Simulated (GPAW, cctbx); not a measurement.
# How far are the atoms of Mg2ScTi2 from free atoms?

Aim: compute the bonding part of the density of Mg2ScTi2, find which reflections carry it, and see how it biases an ordinary refinement.

The cell comes from substitution in a known structure type and wasn't matched to any measured phase. All numbers below are calculated.

**1. Relax the structure**

The density hangs on the geometry, so cell and atoms are relaxed first, with the symmetry held. The cutoff is set higher than for the density because stress converges slowly with plane waves.

Settings: GPAW 26.7.0, PBE, 570 eV, 5×5×4 k-points (along the axes of the calculation cell), Fermi–Dirac width 0.1 eV, BFGS to 0.03 eV/Å.

```text
cell
1.0
     4.205000000    0.000000000    0.000000000
     0.000000000    4.205000000    0.000000000
     0.000000000    0.000000000    5.717000000
Ti Sc Mg
2 1 2
Direct
0.500000000 0.500000000 0.753300000
0.500000000 0.500000000 0.246700000
0.000000000 0.000000000 0.000000000
0.500000000 0.000000000 0.500000000
0.000000000 0.500000000 0.500000000
```

```console
$ OMP_NUM_THREADS=1 mpirun -n 4 gpaw python run.py > gpaw.log
```

```text
BFGS:    0      -17.469134        3.119946
BFGS:    1      -17.781613        2.693530
BFGS:    2      -18.517253        1.648430
BFGS:    3      -18.961477        1.054685
...
BFGS:   14      -19.196805        0.120139
BFGS:   15      -19.201495        0.061233
BFGS:   16      -19.203886        0.014924
cell  4.0408 4.0408 6.5801  90.00 90.00 90.00
volume 107.438 A^3, largest force 0.007 eV/A, largest stress 0.11 GPa
```

The cell moved far, while the k-mesh and basis were chosen for the start, so the final shape may be somewhat biased.

After 16 steps the volume has changed by +6.3 % and the energy by -1.735 eV; the largest stress left is 0.11 GPa. It took 4 min on 4 cores of Arm Neoverse V2 (shared host), peak memory 1.2 GiB.

Relaxed structure: P4/mmm (no. 123), a = 4.0408 Å, b = 4.0408 Å, c = 6.5801 Å, α = 90.00°, β = 90.00°, γ = 90.00°.

```
atom  mult.    x    y       z
 Ti1      2  1/2  1/2  0.8236
 Sc1      1    0    0       0
 Mg1      2  1/2    0     1/2
```

**2. The all-electron density**

X-rays see the whole electron density, so the PAW density is rebuilt with its core regions. Subtracting spherical free atoms from the same code cancels the cores and leaves the deformation density Δρ, the part due to bonding.

Settings: PBE, 450 eV, 6×6×4 k-points (along the axes of the calculation cell), Fermi–Dirac width 0.1 eV; primitive cell of 5 atoms.

```console
$ OMP_NUM_THREADS=1 mpirun -n 4 gpaw python run.py > gpaw.log
```

```text
|iter:   1|       0s |  -20.223133 | +0.22 |       |
|iter:   2|       1s |  -19.770656 | -1.06 | -1.25 |
|iter:   3|       1s |  -19.058847 | -1.02 | -1.32 |
...
|iter:  12|       9s |  -18.982802c| -6.89 | -5.25c|
|iter:  13|      10s |  -18.982802c| -7.34 | -5.80c|
|iter:  14|      10s |  -18.982802c| -7.68c| -6.23c|
```

```text
grid (40, 40, 70)  electrons 89.000  moved by bonding 0.946 e
deformation density beyond 0.5 A of the nuclei: max 0.155, min -0.172 e/A^3
atom        x       y       z   Voronoi charge  moment
Ti1    0.5000  0.5000  0.8236     -0.116       0.00
Ti2    0.5000  0.5000  0.1764     -0.116       0.00
Sc3    0.0000  0.0000  0.0000      0.093       0.00
Mg4    0.5000  0.0000  0.5000      0.070       0.00
Mg5    0.0000  0.5000  0.5000      0.070       0.00
mean inner potential of superposed free atoms 15.785 V
total magnetic moment 0.000 muB
```

Deformation density in a plane through the shortest contact of the Ti atom at the origin, in 0.01 e/Å³ (clipped at ±99); x from -1.6 to 3.9 Å, y from 2.4 down to -2.4 Å:

```text
 -2  -2   1   1   1   1   2   2   2   2   1   1   1   1  -2  -2
 -1  -2   1   2   2   2   2   2   2   2   2   2   2   1  -2  -1
 -2  -2   1   1   1   1   2   2   2   2   1   1   1   1  -2  -2
 -1   0   0   0  -2  -1   2   4   4   2  -1  -2   0   0   0  -1
  1   1   1   0  -5  -4   4   5   5   4  -4  -5   0   1   1   1
  3   2   3  10   .  -2   8   6   6   8  -2   .  10   3   2   3
  3   2   2  -8   .   .   1   4   4   1   .   .  -8   2   2   3
  3   2   3  10   .  -2   8   6   6   8  -2   .  10   3   2   3
  1   1   1   0  -5  -4   4   5   5   4  -4  -5   0   1   1   1
 -1   0   0   0  -2  -1   2   4   4   2  -1  -2   0   0   0  -1
 -2  -2   1   1   1   1   2   2   2   2   1   1   1   1  -2  -2
 -1  -2   1   2   2   2   2   2   2   2   2   2   2   1  -2  -1
 -2  -2   1   1   1   1   2   2   2   2   1   1   1   1  -2  -2
```

Atoms in or within 0.15 Å of the plane: Ti (0.0, 0.0), Ti (2.3, 0.0) Å. Dots mark points within about 0.45 Å of a nucleus; large values next to them are atomic features.

Ti gains most (-0.12 e) and Sc loses most (+0.09 e); Ti is the most electronegative element, but the order of the others doesn't follow electronegativity. Along the shortest contact from the Ti atom at the map's origin, Ti–Ti at 2.32 Å, Δρ is +0.03 e/Å³ at the midpoint and highest, +0.04, 1.38 Å from Ti (points within 0.5 Å of a nucleus left out): little piles up between the atoms, as is usual in a metallic crystal, which this run finds. At the midpoints of other shortest contacts it is 0.00 (Mg–Mg, 2.86 Å), +0.01 (Ti–Mg, 2.94 Å) and +0.01 (Ti–Sc, 3.08 Å) e/Å³. Point values carry grid noise of about 0.01 e/Å³. The run needed 14 iterations, 16 s.

**3. Structure factors**

The Fourier components of Δρ, added to those of the free atoms, give the static X-ray structure factors; the Mott–Bethe relation turns them into the Fourier components V of the potential that fast electrons feel.

```text
static structure factors of the conventional cell: F in electrons, V (Mott-Bethe) in volts
   h  k  l      d  |F| table  |F| free   |F| DFT   change   |V| free  |V| DFT  change %
   0  0  1  6.5801    15.378    15.401    15.695    0.294     2.288    1.745    -23.7
   1  0  0  4.0408    19.570    19.578    19.945    0.368     2.384    2.128    -10.7
   1  0  1  3.4434     0.912     0.919     0.848   -0.071     0.223    0.259     16.2
   0  0  2  3.2900    14.382    14.432    14.560    0.128     1.894    1.835     -3.1
   1  1  0  2.8573    31.322    31.198    31.227    0.029     3.414    3.404     -0.3
   1  1  1  2.6209    47.714    47.625    47.369   -0.256     4.986    5.061      1.5
   1  0  2  2.5513    34.703    34.607    34.304   -0.303     3.571    3.655      2.4
   0  0  3  2.1934    32.294    32.183    31.445   -0.739     2.891    3.042      5.2
   1  1  2  2.1573    20.553    20.479    20.319   -0.159     1.785    1.816      1.8
   2  0  0  2.0204    59.299    59.151    59.229    0.078     5.198    5.184     -0.3
   2  0  1  1.9314    10.345    10.347    10.365    0.018     1.001    0.999     -0.3
   1  0  3  1.9277    41.608    41.523    41.316   -0.207     3.606    3.638      0.9
   2  1  0  1.8071    14.626    14.581    14.675    0.094     1.173    1.160     -1.1
   2  1  1  1.7426     0.663     0.678     0.659   -0.019     0.088    0.091      2.7
```

The largest X-ray change is -0.74 e on 003, 2.3 % of |F|. For electrons V goes as (Z − F)/g², so a change of F counts against Z − F, which is small at low angle and wherever the atoms' terms cancel: |V| of 001 moves by -23.7 % (2.29 to 1.75 V) against +1.9 % in |F|. The tabulated Hartree–Fock atoms differ from the free DFT atoms by up to 0.15 e, so the choice of reference atom matters too.

**4. Which functional?**

The same geometry is run with other functionals, to see whether the bonding signal is larger than the spread between approximations. Free atoms are LDA for LDA and PBE otherwise. Any other changed setting is in the row's label.

```csv
run,ΔF 003 (e),ΔF 100 (e),ΔF 102 (e),q(Ti) (e),moved (e),time
PBE,-0.739,+0.368,-0.303,-0.116,0.946,16 s
LDA,-0.707,+0.379,-0.274,-0.123,0.892,15 s
RPBE,-0.753,+0.364,-0.313,-0.115,0.993,17 s
```

At the base's settings ΔF(003) spans -0.753 to -0.707 e, a spread of 6 % of the PBE value; over the three listed reflections the spread is at most 13 %, so sign and size hold across the functionals. Times are from shared hosts.

**5. Refining ordinary atoms against data with bonding**

Routine crystallography fits spherical atoms. To see the bias, intensities are simulated from tabulated atoms plus the DFT change ΔF, so that bonding alone can misfit (4932 reflections of the full sphere, merged to the counts below, to 0.45 Å, 1.5 % proportional noise plus counting noise, assumed isotropic U as listed, Δρ smeared by the mean U) and refined with cctbx over different ranges.

| range | data | R1 | GooF | U Ti1 (true 0.0035) | U Sc1 (true 0.0036) | U Mg1 (true 0.0042) | largest shift (Å) | Δρ max, min (e/Å³) |
| --- | --- | --- | --- | --- | --- | --- | --- | --- |
| all data | 420 | 0.0050 | 1.08 | 0.0035 | 0.0036 | 0.0041 | 0.0000 | 0.16, -0.19 |
| low resolution, d > 0.84 | 81 | 0.0058 | 1.48 | 0.0035 | 0.0036 | 0.0041 | 0.0002 | 0.10, -0.09 |
| high order, d < 0.75 | 311 | 0.0046 | 0.97 | 0.0035 | 0.0036 | 0.0042 | 0.0001 | 0.12, -0.17 |
| occupancies free, d > 0.7 | 129 | 0.0054 | 1.33 | 0.0035 | 0.0035 | 0.0041 | 0.0002 | 0.11, -0.11 |

With all data GooF is 1.08, diluted by the many high-angle data; the misfit shows at low resolution; the top residual peak, near noise level, lies 0.34 Å from Ti and 2.66 Å from Ti. No U is off by more than 3 s.u. at low resolution. With Ti1 held at 1 and the scale free, the other occupancies refine to Sc1 0.999(0.002) and Mg1 0.999(0.002), within three s.u. of full.

**6. Answer**

Bonding moves 0.95 e in the primitive cell of Mg2ScTi2 and changes the structure factors of the conventional cell in the table above by at most 0.74 e (003, 2.3 %). The shortest bond, Ti–Ti, has Δρ = +0.03 e/Å³ at its midpoint, with no localised bond charge. At the base's settings ΔF(003) spans -0.753 to -0.707 e, a spread of 6 % of the PBE value; over the three listed reflections the spread is at most 13 %, so sign and size hold across the functionals. With all data GooF is 1.08, diluted by the many high-angle data. Limits: static density, frozen cores, no spin–orbit coupling.

[Outputs are excerpts: Python notices, other lines and further rows are left out; steps that failed or that the build refused (PBEsol, TPSS) are not shown.]

[Logs are printed without paths, hosts, clocks, repeated set-up lines and the standing remarks that a program may print on its own settings, such as how far it seeks lower states.]
